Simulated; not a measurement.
# Cr wire along [111], 4 atoms a period: bands by functional and under strain, part 2 of 3

Wanted: the relaxed geometry and the bands of the Cr wire along [111], 4 atoms a period.

DFT PBE, plane waves, PAW; relaxation of a wire's period (the session's first sound run).

So far, absolute moment (μB): step 2 (relaxation of atoms and period) 13.7.

## 3. Bands of the perfect wire

This step: DFT PBE, plane waves, PAW; channels and complex bands of a perfect wire.

At the relaxed period the Bloch states of the perfect wire are found at each energy: those that move forward count the open channels, and those that decay describe how a disturbance dies away inside the wire itself. An energy step of 0.035 eV is under the 0.039 eV that the program asks for its thermal average at 300 K.

The input, input.yaml:

```yaml
crystal:
  lattice:
    - [10.831, 0.0, 0.0]
    - [0.0, 9.127, 0.0]
    - [0.0, 0.0, 2.8500629807]
  atoms:
    - { symbol: Cr, position: [0.367608539, 0.5, 0.0], spin: 2.87 }
    - { symbol: Cr, position: [0.499977318, 0.347430575, 0.500010122], spin: -2.82 }
    - { symbol: Cr, position: [0.499977318, 0.652569425, 0.499989878], spin: -2.82 }
    - { symbol: Cr, position: [0.632346097, 0.5, 0.0], spin: 2.87 }
magnetization:
  spin_polarized: true
kpoints:
  mp_grid: { grid: [1, 1, 29] }
  band_path: { path: ["Γ", Z], npoints: 50 }
scf:
  occupations: { method: fermi_dirac, width: 0.05 }
hamiltonian:
  xc: pbe
output:
  transmission:
    e_range: [-2, 2]
    de: 0.035
    kmesh: [1, 1]
    reduced_basis: true
    leads: [[0, 0]]
  dos: { e_range: [-5, 4] }
  write_potential: true
  write_density: true
  volumetric_format: npy
  elf: true
```

Run with:

```bash
$ dft run input.yaml --threads 8 --pin off --max-ram 16384MiB --backend cpu --events-out ev --progress --plain --runs-dir out
```

Numbers of over 12 decimals in the logs are rounded to 6 here.

Log:

```text
[...]
Crystal: 4 atoms, lattice volume = 281.742 Å³
Basis set: ecut = 420 eV, 5523 PW (Γ)
Bands: 41, of which v1, the nominal top of the filled ones, is band 28 counted from 1 (27 counted from 0)
Symmetry: 4 space group operations
k-points: 15 of 29
[...]
Starting moments: Σ|m| = 11.38 μB on 4 of 4 sites
[...]
SCF iter   1: F=—  HF=-13509.374074 eV  |F-HF|=—  |Δ(HF+E_count)|=         —  Δρ=3.65e-2 (↑3.35e-2 ↓3.65e-2)  dr2=1.77e1  dr2_m=4.81e-1  M=0.289 μB ∫|m|=9.303 μB  β_m=0.30  ethr=3.10e-3  ⟨swp⟩=8.6  Hψ=5864  notcnv=0
[...]
SCF iter  12: F=-13503.757110 eV  HF=-13503.757110 eV  |F-HF|=4.39e-9  |Δ(HF+E_count)|=   6.77e-9  Δρ=1.01e-6 (↑4.88e-7 ↓1.01e-6)  dr2=5.76e-9  dr2_m=4.01e-10  M=0.116 μB ∫|m|=13.665 μB  ethr=8.15e-11  ⟨swp⟩=9.5  Hψ=4796  notcnv=0
SCF 1 converged in 12 iterations: F = -13503.757110 eV  dr2 = 5.76e-9
[...]
transmission: 8 of 48 steps passed
transmission: 12 of 48 steps passed
[...]
transmission: 48 of 48 steps passed
WARN: The output density's exchange-correlation potential varies sharply where the density is thin. Do not read a vacuum level from v_tot or v_xc, or from such a field of the output density. On a cell that repeats whose density bears no net charge and no dipole along the vacuum's axis use v_es (v_loc + v_h of the components); under efield.dipole_correction with no amplitude use v_es + v_field, which holds any externa [...]
NSCF: frozen V_eff on 51 k-points
SCF converged after 12 iterations
Magnetization: 0.1158 μB (28.0579 up, 27.9421 down)
Absolute magnetization: 13.6651 μB (∫|ρ↑−ρ↓|, with the PAW one-centre terms)
[...]
Per-site moments (μB) at R_I (Å): [(2.873345, 1.012530), (-2.818716, 1.012530), (-2.818716, 1.012530), (2.873345, 1.012530)]
Free energy (F): -13503.757110 eV
[...]
Internal energy: -13503.714458 eV  (E = F + TS)
E sigma→0 (E₀):  -13503.735784 eV
Entropy (-TS):   -0.042652 eV (-10.663 meV/atom)
Fermi energy:    0.294375 eV
[...]
--- Band table (eV; the first three rows and the last of 30) ---
  k-point 0 ↑: bands = [... 24 lower, -0.5933, -0.4583, -0.3609, -0.3224, -0.2610, 0.2977, 1.2396, 1.5269, ... 9 higher]
  k-point 1 ↑: bands = [... 24 lower, -0.6055, -0.5800, -0.3934, -0.2314, -0.1996, 0.3331, 1.2564, 1.5375, ... 9 higher]
  k-point 2 ↑: bands = [... 24 lower, -0.7488, -0.6374, -0.4545, -0.1790, -0.0272, 0.4298, 1.3054, 1.5286, ... 9 higher]
  k-point 14 ↓: bands = [... 24 lower, -0.8736, -0.1130, 0.3118, 0.6286, 1.1157, 1.2984, 1.6760, 1.8064, ... 9 higher]
--- Transmission ---
  basis      : 875 plane waves across, 4 finite elements along
  points     : 1, standing for a mesh of 1 x 1
  filling    : by the input's occupations and mesh, since the crystals that have channels conduct as metals do. If one of these is a semiconductor, that mesh has misplaced its level
  energies   : 115 from -2.000000 to 1.990000 eV about the Fermi level, 0.035000 eV apart; the leads are filled to 0.000000 eV, and channels, transmission and decay are at -0.005000 eV
  crystal 0  : Cr4, at the sites [0, 0], period 2.8501 Å: whole cells are its period
    offset         : up to 0.0000 Å between an atom of the period and one for which it stands
    filled         : 2.9 meV over the level at which it is neutral
    channels       : 2.000000e0 up, 4.000000e0 down
    conductance    : 2.4580e14 S/m² at 300 K; may be off by some 0.0 % by where its bands' edges are placed, 0.0 % from the distance to neutral
```

The job ended after 2.7 min (8 threads of Arm Neoverse V2, shared host; peak memory 2 GiB; 17 min of CPU time).

In the SCF lines HF is the Harris–Foulkes energy and dr2 the Hartree energy of the density residual, in eV; the loop may stop once dr2 is under the threshold and the program's other checks hold. Hψ counts applications of the Hamiltonian.

Numbers from this step:

* energy at zero smearing: -13503.7358 eV
* total moment: 0.1158 μB
* absolute moment: 13.67 μB
* channels at the energy nearest the Fermi level, spin up: 2
* channels at the energy nearest the Fermi level, spin down: 4
* conductance of the lead as this run defines it: 3.136 G₀
* band gap: 0 eV

Open channels of the lead against energy, zero at the Fermi level:

```csv
energy (eV),spin up,spin down
-2.000,3,5
-1.895,6,4
-1.790,3,5
-1.685,7,6
-1.615,8,8
-1.510,6,6
-1.405,5,5
-1.300,6,4
-1.195,7,7
-1.090,5,5
-0.985,5,5
-0.915,5,5
-0.810,4,3
-0.705,3,3
-0.600,3,4
-0.495,4,4
-0.390,4,4
-0.285,3,3
-0.215,3,3
-0.110,3,4
-0.005,2,4
0.100,3,3
0.205,3,3
0.310,3,3
0.415,2,2
0.485,2,2
0.590,2,2
0.695,2,2
0.800,2,2
0.905,3,5
1.010,4,2
1.115,3,2
1.185,3,3
1.290,5,4
1.395,5,4
1.500,6,5
1.605,5,6
1.710,5,6
1.815,4,6
1.885,4,5
```

Spin up; the slowest values at each energy, most degenerate partners merged, listed up to 1.5 1/Å. Im kz of the slowest decaying states against energy, zero at the Fermi level:

```csv
energy (eV),decay 1 (Å⁻¹),decay 2 (Å⁻¹),decay 3 (Å⁻¹),decay 4 (Å⁻¹)
-2.0000,0.0595,0.118,0.317,0.602
-1.7550,0.202,0.374,0.483,0.486
-1.5100,0.0779,0.295,0.513,0.698
-1.2650,0.0349,0.0678,0.440,0.550
-0.9850,0.176,0.193,0.327,0.573
-0.7400,0.0169,0.226,0.233,0.294
-0.4950,0.222,0.343,0.373,0.485
-0.2500,0.0861,0.181,0.406,0.431
-0.0050,0.0362,0.138,0.181,0.447
0.2400,0.162,0.445,0.449,0.472
0.4850,0.0843,0.166,0.371,0.387
0.7650,0.106,0.116,0.241,0.259
1.0100,0.110,0.141,0.291,0.344
1.2550,0.0313,0.132,0.173,0.308
1.5000,0.131,0.160,0.198,0.332
1.7450,0.282,0.286,0.299,0.426
```

Spin down; the slowest values at each energy, most degenerate partners merged, listed up to 1.5 1/Å. The Im kz of the slowest decaying states by energy, zero at the Fermi level:

```csv
energy (eV),decay 1 (Å⁻¹),decay 2 (Å⁻¹),decay 3 (Å⁻¹),decay 4 (Å⁻¹)
-2.000,0.116,0.371,0.574,0.657
-1.790,0.0302,0.161,0.455,0.573
-1.615,0.480,0.501,0.724,0.734
-1.405,0.0797,0.142,0.305,0.533
-1.195,0.144,0.475,0.498,0.553
-0.985,0.201,0.203,0.284,0.566
-0.810,0.0417,0.155,0.218,0.287
-0.600,0.212,0.285,0.362,0.474
-0.390,0.178,0.353,0.421,0.495
-0.215,0.0996,0.111,0.392,0.460
-0.005,0.139,0.425,0.486,0.498
0.205,0.159,0.323,0.448,0.460
0.415,0.0635,0.167,0.417,0.452
0.590,0.109,0.158,0.360,0.404
0.800,0.0647,0.129,0.232,0.330
1.010,0.0665,0.129,0.173,0.221
1.185,0.109,0.178,0.244,0.332
1.395,0.0843,0.115,0.171,0.366
1.605,0.203,0.215,0.304,0.331
1.815,0.178,0.236,0.252,0.283
```

The electronic bands at the labelled points (eV, zero at the Fermi level):

```csv
point,up 27,up 28,up 29,up 30,down 27,down 28,down 29,down 30
Γ,-0.66,-0.62,-0.56,0.00,-0.66,-0.53,-0.52,-0.13
halfway,-1.12,-0.18,0.66,0.90,-1.08,-0.04,0.58,0.85
Z,-0.07,0.32,0.82,1.08,0.03,0.35,0.82,1.01
```

Spin density in the ca plane at fractional y = 0.500, with atoms of Cr within 0.2 Å of it.

Ten even steps from '0' (0.0 e/Å³) to '9' (4.2 e/Å³), each cell a mean:
```
000000000000000
000000000000000
000000000000000
000000000000000
000000000000000
000000000000000
000000000000000
332100000000123
984200000000248
542100000000124
000000000000000
000000000000000
000000000000000
111000000000011
874100000000147
763100000000136
111000000000011
000000000000000
000000000000000
000000000000000
000000000000000
000000000000000
000000000000000
000000000000000
```
Columns run along c (2.9 Å), rows up along a (10.8 Å). Atoms in or near the plane, at fractional coordinates: Cr at (0.00, 0.37), Cr at (0.00, 0.63).

Valence density in the ca plane at fractional y = 0.500, with atoms of Cr within 0.2 Å of it. It is the smooth field of the valence electrons, not physical close to the nuclei.

Ten steps, logarithmic in the rise over the least value, from '0' (0 e/Å³) to '9' (20 e/Å³), each cell a mean:
```
000000000000000
000000000000000
000000000000000
000000000000000
000000000000000
000000000000000
222110000001122
776421111112467
998642111124689
887532111123578
333222111122233
111111111111111
222111111111122
654322111122345
998632111123689
997632111123679
554321111112345
111000000000011
000000000000000
000000000000000
000000000000000
000000000000000
000000000000000
000000000000000
```
Columns run along c (2.9 Å), rows up along a (10.8 Å). Atoms in or near the plane, at fractional coordinates: Cr at (0.00, 0.37), Cr at (0.00, 0.63).

ELF in the ca plane at fractional y = 0.500, with atoms of Cr within 0.2 Å of it. It is the smooth field of the valence electrons, not physical close to the nuclei.

Ten even steps from '0' (0.00) to '9' (0.94), each cell a mean:
```
000000000000000
000000000000000
000000000000000
111111111111111
222223333332222
222223344332222
222112344321122
776421244212467
998631244213689
887421344312478
222223444432222
223344333344332
222334444443322
543222455422234
998621244212689
998631244213689
554311244211345
111122344322111
222223333332222
222222222222222
111111111111111
000000000000000
000000000000000
000000000000000
```
Columns run along c (2.9 Å), rows up along a (10.8 Å). Atoms in or near the plane, at fractional coordinates: Cr at (0.00, 0.37), Cr at (0.00, 0.63).

By hand: the program gives 2.4580 × 10^14 S/m² over the cell's cross-section of 98.85 Å² = 9.885 × 10^-19 m², so one cell conducts 2.430 × 10^-4 S. Divided by G0 = 2e²/h = 7.748 × 10^-5 S this is 3.14 G0, a resistance of 4.12 kΩ.

At the computed energy nearest the Fermi level there are 2 spin-up and 4 spin-down channels, and the thermal average gives 3.14 G₀.

## 4. Another level of theory, level LDA, cutoff 420 eV

This step: DFT LDA, plane waves, PAW; bands of a perfect wire at the PBE geometry.

The atoms stay at the PBE geometry and the functional changes. At fixed atoms LDA and the gradient-corrected functionals usually give like bands; this run checks that. Against the first PBE run of this kind, the mesh along the wire has 22 points against 29.

input.yaml, the sections that differ from step 3:

```yaml
kpoints:
  mp_grid: { grid: [1, 1, 22] }
  band_path: { path: ["Γ", Z], npoints: 50 }
hamiltonian:
  xc: lda
# crystal, magnetization, scf: as in step 3
# output: removed
```

Log:

```text
[...]
Crystal: 4 atoms, lattice volume = 281.742 Å³
Basis set: ecut = 420 eV, 5523 PW (Γ)
Bands: 41, of which v1, the nominal top of the filled ones, is band 28 counted from 1 (27 counted from 0)
Symmetry: 4 space group operations
k-points: 12 of 22
[...]
Starting moments: Σ|m| = 11.38 μB on 4 of 4 sites
[...]
SCF iter   1: F=—  HF=-13290.465900 eV  |F-HF|=—  |Δ(HF+E_count)|=         —  Δρ=5.61e-2 (↑5.23e-2 ↓5.61e-2)  dr2=2.14e1  dr2_m=4.08e0  M=0.427 μB ∫|m|=6.116 μB  β_m=0.30  ethr=3.10e-3  ⟨swp⟩=8.6  Hψ=4754  notcnv=0
[...]
SCF iter  15: F=-13282.576036 eV  HF=-13282.576036 eV  |F-HF|=1.35e-10  |Δ(HF+E_count)|=  2.73e-11  Δρ=1.38e-7 (↑1.38e-7 ↓5.36e-8)  dr2=1.43e-10  dr2_m=9.68e-12  M=0.090 μB ∫|m|=12.728 μB  ethr=4.88e-12  ⟨swp⟩=1.0  Hψ=2064  notcnv=0
SCF 1 converged in 15 iterations: F = -13282.576036 eV  dr2 = 1.43e-10
[...]
SCF converged after 15 iterations
an eigenvalue changed by more than its tolerance at an iteration that met the thresholds in force, so the SCF went on 1 time: the last check found none over its tolerance
Magnetization: 0.0903 μB (28.0451 up, 27.9549 down)
Absolute magnetization: 12.7278 μB (∫|ρ↑−ρ↓|)
[...]
Per-site moments (μB) at R_I (Å): [(2.686912, 1.012530), (-2.639256, 1.012530), (-2.639256, 1.012530), (2.686912, 1.012530)]
Free energy (F): -13282.576036 eV
[...]
Internal energy: -13282.529339 eV  (E = F + TS)
E sigma→0 (E₀):  -13282.552688 eV
Entropy (-TS):   -0.046697 eV (-11.674 meV/atom)
Fermi energy:    0.023399 eV
[...]
--- Band table (eV; the first three rows and the last of 24) ---
  k-point 0 ↑: bands = [... 24 lower, -0.8461, -0.7598, -0.5848, -0.5429, -0.4944, 0.0156, 0.7541, 1.0132, ... 9 higher]
  k-point 1 ↑: bands = [... 24 lower, -0.9081, -0.8659, -0.6351, -0.4474, -0.3936, 0.0739, 0.7834, 1.0280, ... 9 higher]
  k-point 2 ↑: bands = [... 24 lower, -1.1037, -0.9113, -0.7175, -0.3751, -0.1742, 0.2241, 0.8677, 1.0725, ... 9 higher]
  k-point 11 ↓: bands = [... 24 lower, -1.0775, -0.3582, 0.0509, 0.3305, 0.6677, 0.9068, 1.2568, 1.2754, ... 9 higher]
```

The job ended after 10 s (8 threads; peak memory 1 GiB).

This step gave:

```
energy at zero smearing : -13282.5527 eV
total moment            : 0.09029 μB
absolute moment         : 12.73 μB
```

The electronic bands at the labelled points (eV, zero at the Fermi level):

```csv
point,up 27,up 28,up 29,up 30,down 27,down 28,down 29,down 30
Γ,-0.61,-0.57,-0.52,-0.01,-0.61,-0.49,-0.46,-0.16
halfway,-1.08,-0.16,0.55,0.80,-1.05,-0.03,0.48,0.74
Z,-0.05,0.29,0.66,0.97,0.03,0.31,0.64,0.88
```

Site moment by atom:

```csv
atom,site moment (μB)
Cr1,2.69
Cr2,-2.64
Cr3,-2.64
Cr4,2.69
```

Bands cross the Fermi level, as under PBE at the relaxed period, with an absolute moment of 12.73 μB a cell.

## 5. Another level of theory, level PBEsol, cutoff 420 eV

This step: DFT PBEsol, plane waves, PAW; bands of a perfect wire at the PBE geometry.

The atoms stay at the PBE geometry and the functional changes. At fixed atoms LDA and the gradient-corrected functionals usually give like bands; this run checks that. Against the first PBE run of this kind, the mesh along the wire has 22 points against 29.

Changes to input.yaml since step 4:

```diff
@@ -18,2 +18,2 @@
 hamiltonian:
-  xc: lda
+  xc: pbesol
```

Log:

```text
[...]
Crystal: 4 atoms, lattice volume = 281.742 Å³
Basis set: ecut = 420 eV, 5523 PW (Γ)
Bands: 41, of which v1, the nominal top of the filled ones, is band 28 counted from 1 (27 counted from 0)
Symmetry: 4 space group operations
k-points: 12 of 22
[...]
Starting moments: Σ|m| = 11.38 μB on 4 of 4 sites
[...]
k-point 0 ↑: bands = [... 24 lower, -0.6565, -0.5362, -0.4362, -0.3797, -0.3184, 0.2194, 1.1790, 1.4164, ... 9 higher]
  k-point 1 ↑: bands = [... 24 lower, -0.7047, -0.6775, -0.4803, -0.2796, -0.2093, 0.2795, 1.2079, 1.4345, ... 9 higher]
  k-point 2 ↑: bands = [... 24 lower, -0.9279, -0.7270, -0.5627, -0.2124, 0.0206, 0.4347, 1.2903, 1.4066, ... 9 higher]
  k-point 11 ↓: bands = [... 24 lower, -0.9309, -0.1760, 0.2390, 0.5522, 1.0116, 1.2092, 1.5668, 1.7231, ... 9 higher]
[key lines of the parts left out:]
SCF converged after 12 iterations
Magnetization: 0.0982 μB (28.0491 up, 27.9509 down)
Free energy (F): -13388.329383 eV
Fermi energy:    0.215911 eV
```

Wall time 7.5 s (8 threads); peak memory 1 GiB.

The electronic bands at the labelled points (eV, zero at the Fermi level):

```csv
point,up 27,up 28,up 29,up 30,down 27,down 28,down 29,down 30
Γ,-0.65,-0.60,-0.53,0.00,-0.64,-0.53,-0.49,-0.13
halfway,-1.11,-0.18,0.66,0.89,-1.06,-0.05,0.59,0.83
Z,-0.06,0.31,0.80,1.08,0.02,0.34,0.80,0.99
```

Bands cross the Fermi level, as under PBE at the relaxed period, with an absolute moment of 13.52 μB a cell.

For the absolute moment, step 4 gave 12.7 μB; this run, with PBEsol PBE, gives 13.5 μB (+6 %).

## 6. Another level of theory, level r2SCAN, cutoff 500 eV

This step: DFT r2SCAN, plane waves, PAW; bands of a perfect wire at the PBE geometry.

The atoms stay at the PBE geometry and the functional changes. r2SCAN also reads the kinetic-energy density; it often gives larger moments and wider gaps than PBE, at a higher cost. Against the first PBE run of this kind, the cutoff is 500 eV against 420 and the mesh along the wire has 22 points against 29.

Changes to input.yaml since step 5:

```diff
@@ -18,2 +18,2 @@
 hamiltonian:
-  xc: pbesol
+  xc: r2scan
```

Log:

```text
[...]
Crystal: 4 atoms, lattice volume = 281.742 Å³
Basis set: ecut = 500 eV, 7165 PW (Γ), exchange–correlation on 320×288×96 points (64 copies of the dense FFT grid, shifted against one another)
Bands: 41, of which v1, the nominal top of the filled ones, is band 28 counted from 1 (27 counted from 0)
Symmetry: 4 space group operations
k-points: 12 of 22
[...]
k-point 0 ↑: bands = [... 24 lower, -0.7537, -0.5637, -0.4989, -0.4522, -0.4426, 0.4080, 1.5377, 1.9871, ... 9 higher]
  k-point 1 ↑: bands = [... 24 lower, -0.7816, -0.7655, -0.5775, -0.3730, -0.2440, 0.4747, 1.5410, 2.0158, ... 9 higher]
  k-point 2 ↑: bands = [... 24 lower, -1.0076, -0.8508, -0.6899, -0.2853, 0.0207, 0.6511, 1.5507, 2.0962, ... 9 higher]
  k-point 11 ↓: bands = [... 24 lower, -1.0995, -0.1558, 0.2732, 0.8130, 1.5545, 1.8815, 2.1537, 2.6745, ... 9 higher]
[key lines of the parts left out:]
SCF converged after 17 iterations
Magnetization: 0.1055 μB (28.0528 up, 27.9472 down)
Free energy (F): -13524.378473 eV
Fermi energy:    0.286438 eV
```

It took 20 s on 8 threads; peak memory 1.6 GiB.

Bands cross the Fermi level, as under PBE at the relaxed period, with an absolute moment of 15.64 μB a cell.

Between step 4 and this run (r2SCAN PBE and cutoff 500 eV) the value for the absolute moment moves from 12.7 μB to 15.6 μB (+23 %).

## 7. Levels at the same atoms, level PBE, no spin, cutoff 420 eV

This step: DFT PBE, plane waves, PAW; bands of a perfect wire at the PBE geometry.

The same atoms without spin show what the magnetic order does to the bands. Against the first PBE run of this kind, the mesh along the wire has 22 points against 29.

input.yaml, the sections that differ from step 6:

```yaml
crystal:
  lattice:
    - [10.831, 0.0, 0.0]
    - [0.0, 9.127, 0.0]
    - [0.0, 0.0, 2.8500629807]
  atoms:
    - { symbol: Cr, position: [0.367608539, 0.5, 0.0] }
    - { symbol: Cr, position: [0.499977318, 0.347430575, 0.500010122] }
    - { symbol: Cr, position: [0.499977318, 0.652569425, 0.499989878] }
    - { symbol: Cr, position: [0.632346097, 0.5, 0.0] }
hamiltonian:
  xc: pbe
# kpoints, scf: as in step 6
# magnetization: removed
```

Log:

```text
Warning: at least one further symmetry operation maps every atom of the structure, as the run holds it, onto an atom to within 2.02e-5 (fractional), and is not used: no operation is sought that the atoms, as the run holds them, miss by more than 2.00e-5, twice crystal.symmetry.tolerance (1.0e-5). The run uses 4 unitary operations. The run imposes no operation that its atoms and lattice do not hold. Figures that only  [...]
[...]
--- Band table (eV; the first three rows and the last of 12) ---
  k-point 0: bands = [... 24 lower, -0.4156, -0.2548, 0.1175, 0.2311, 0.2441, 0.4495, 0.5545, 0.5722, ... 2 higher]
  k-point 1: bands = [... 24 lower, -0.4098, -0.2923, 0.1749, 0.2826, 0.3022, 0.4632, 0.5795, 0.5842, ... 2 higher]
  k-point 2: bands = [... 24 lower, -0.4112, -0.3770, 0.2705, 0.3473, 0.4439, 0.5288, 0.6531, 0.6608, ... 2 higher]
  k-point 11: bands = [... 24 lower, -0.1675, -0.1560, 0.4989, 0.5243, 0.6108, 0.7209, 1.0623, 1.1790, ... 2 higher]
[key lines of the parts left out:]
SCF converged after 11 iterations
Free energy (F): -13501.606155 eV
Fermi energy:    0.422906 eV
```

The job ended after 2.8 s (8 threads; peak memory 0.8 GiB).

Electronic bands along the path, in eV, zero at the Fermi level:

```csv
point,band 25,band 26,band 27,band 28,band 29,band 30,band 31,band 32
Γ,-0.84,-0.68,-0.31,-0.19,-0.18,0.03,0.13,0.15
halfway,-1.33,-0.94,-0.39,-0.36,0.21,0.29,0.39,0.54
Z,-0.59,-0.58,0.08,0.10,0.19,0.30,0.64,0.76
```

Bands cross the Fermi level, as under PBE at the relaxed period.

[end of part 2 of 3]

[Logs are printed without paths, hosts, clocks, repeated set-up lines and the standing remarks that a program may print on its own settings, such as how far it seeks lower states.]

[Hosts, paths, dates, database ids (printed as entryN), source tags and the programs' standing remarks are cut or masked in the printed files.]
